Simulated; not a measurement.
```xyz
24
Lattice="6.821 0.000 0.000 0.000 -8.631 0.000 2.236 4.315 -7.194" Properties=species:S:1:pos:R:3 pbc="T T T" subject="SrCaC4 (Ca on 50 % of the Sr sites, one arrangement): spectral function in the small cell's zone" method="DFT, PBEsol, plane-wave PAW, default files, scalar-relativistic" program="unnamed code" settings_of_one_run="cutoff 420 eV, 6×4×4 k-mesh, Fermi-Dirac occupations, smearing width 0.05 eV, photon energies (21.2, 100, 150, 1486.7, 5414.7) eV, gaussian fwhm 0.2 eV, lorentzian fwhm at zero 0.2 eV, sample temperature 20 K, light unpolarised, analyser angle 90 deg from the beam (unpolarised) or the polarisation (linear), emission gaussian fwhm 0.3 eV, DOS method Gaussian, spectral half width 0.2 eV, supercell matrix ([1, 1, 0], [2, -2, 0], [-1, 1, -1]), paw" cost="4 runs, 91 s in all on 8 threads of Intel Xeon at 2.60GHz (Ice Lake), shared host (the runs of this entry)" notes="The structure was built from a prototype and need not be the compound’s stable phase. The program’s warnings: gradients without spin orbit. At 1486.7 eV the valence spectrum has its highest listed peaks within 13 eV at 0.5 eV (C 2s), 3.5 eV (C 2s) and 11.9 eV (C 2s), and the deeper Sr 4p line at 15.1 eV is higher still (without the spin–orbit splitting that a measurement shows). Semilocal Kohn–Sham gaps are too small." least_gap_of_the_main_run_on_its_meshes_and_path="1.86 eV" valence_top_among_the_solved_points="0.00 eV, weight 0.50 at (0.75, 0.25, 0.00) of the small cell's zone" conduction_bottom_among_the_solved_points="1.86 eV, weight 0.97 at (0.50, 0.50, 0.00) of the small cell's zone" weight_of_the_stored_levels_near_the_edges_6_ev_each_way_at_most_held_by_levels_of_under_half_a_state="15 %, in 8.1 levels a point" strongest_listed_peak_within_13_ev_of_the_zero_at_1486p7_ev="11.9 eV binding, mostly C 2s" strongest_listed_peak_within_13_ev_of_the_zero_at_21p2_ev="1.4 eV binding, mostly C 2p"
Sr    3.969   -2.951   -1.799
Sr    3.969   -7.266   -1.799
Ca    0.559   -5.123   -1.799
Ca    0.559   -0.808   -1.799
Ca    5.088    2.966   -5.396
Ca    5.088   -1.350   -5.396
Sr    1.677    0.793   -5.396
Sr    1.677   -3.522   -5.396
C     2.740   -4.983   -3.130
C     2.740   -0.668   -3.130
C     6.378    1.555   -3.210
C     6.378   -2.760   -3.210
C     5.199   -4.983   -0.467
C     5.199   -0.668   -0.467
C     1.561   -7.075   -0.387
C     1.561   -2.760   -0.387
C     6.089   -3.713   -3.985
C     6.089    0.602   -3.985
C     2.907   -5.805   -4.064
C     2.907   -1.490   -4.064
C     4.086   -3.713   -6.807
C     4.086    0.602   -6.807
C     7.268    2.825   -6.727
C     7.268   -1.490   -6.727
```

[Logs are printed without paths, hosts, clocks, repeated set-up lines and the standing remarks that a program may print on its own settings, such as how far it seeks lower states.]

[Hosts, paths, dates, database ids (printed as entryN), source tags and the programs' standing remarks are cut or masked in the printed files.]

[Maps of the electrostatic potential energy from the program leave out the sawtooth potential of an applied field or a dipole correction, so their vacuum need not be flat; work functions include it.]
